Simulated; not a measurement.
# PbF2 (model cell, started as rutile), mode at q = (0, 0, -0.5) of 59.6i cm⁻¹, pattern of space group no. 92: energy from the parent against largest atomic shift, fitted and tested on a withheld row

System: PbF2 (model cell, started as rutile), mode at q = (0, 0, -0.5) of 59.6i cm⁻¹, pattern of space group no. 92, 4 Pb and 8 F in the cell. Cell as run: a = 5.596, b = 5.596, c = 7.776 Å, angles 90.0, 90.0, 90.0°, 12 atoms. From the study “PbF2 (model cell, started as rutile): a soft mode frozen in”.

Method: DFT PBEsol, scalar-relativistic, plane waves, PAW. Settings shared by all rows: cutoff 420 eV. Each path keeps the symmetry of its pattern, so a lower phase may lie along a pattern not tried. The volume moved by more than a tenth on the k mesh of the start, so the energy gain is rough. Spin-orbit coupling is left out, which can matter for the heavy elements here. The starting cell was built on a prototype and not taken from a measurement, so the phase need not exist.

Results; the value marked ? is withheld:

```
largest atomic shift (Å)  energy from the parent (meV/atom)
                       0                               0.00
                    0.04                                  ?
                    0.08                              -0.61
                    0.14                              -1.70
                    0.22                              -3.36
                    0.32                              -4.04
                    0.45                               1.44
                     0.6                              22.84
```

Fit the rows given and predict the energy from the parent at largest atomic shift = 0.04 Å.

**Law.** Measured from the parent, where it is zero, the energy is expanded in even powers of the amplitude, as for a mode whose two signs are alike. In symbols, E = c2 u² + c4 u⁴ + c6 u⁶, with energy from the parent in meV/atom.

**Fit.** Least squares on 6 rows gives c2 = -96.9904, c4 = 602.793 and c6 = -436.534.

```
largest atomic shift (Å)  computed     fit  computed − fit
                    0.08     -0.61  -0.596          -0.014
                    0.14     -1.70  -1.673          -0.027
                    0.22     -3.36  -3.332          -0.028
                    0.32     -4.04  -4.080           0.040
                    0.45      1.44   1.453          -0.013
                     0.6     22.84  22.838           0.002
```

The quadratic term is negative, so the parent is unstable along this mode; the fit's minimum lies at u = 0.298 Å, 4.17 meV/atom down.

**Prediction.** At largest atomic shift = 0.04 Å the law predicts -0.154 meV/atom. The computed value is -0.16 meV/atom, within one unit of its last digit of the prediction. The row lies between zero, where the law vanishes, and the first fitted row, so this is an interpolation. The miss is of the size of the rounding of the printed values.

Wall times in the study that this comes from, which may hold more runs than are used here (PBEsol, PbF2, cutoff 420 eV), all on 8 threads of Arm Neoverse V2, shared host:

| run | atoms | k-mesh | q-mesh | runs | wall time |
| --- | --- | --- | --- | --- | --- |
| SCF | 6 | 4×4×6 | – | 1 | 0.96 s |
| cell relaxation | 6 | 4×4×6 | – | 2 | 3.5 to 7.2 s each |
| DFPT phonons and Raman tensors | 6 | 4×4×6 | – | 1 | 2.1 min |
| DFPT phonons | 6 | 4×4×6 | 1×1×2 | 1 | 18 s |
| SCF | 12 | 4×4×4 | – | 15 | 2.1 to 3 s each |
| cell relaxation | 12 | 4×4×4 | – | 1 | 37 s |

[Logs are printed without paths, hosts, clocks, repeated set-up lines and the standing remarks that a program may print on its own settings, such as how far it seeks lower states.]

[Hosts, paths, dates, database ids (printed as entryN), source tags and the programs' standing remarks are cut or masked in the printed files.]
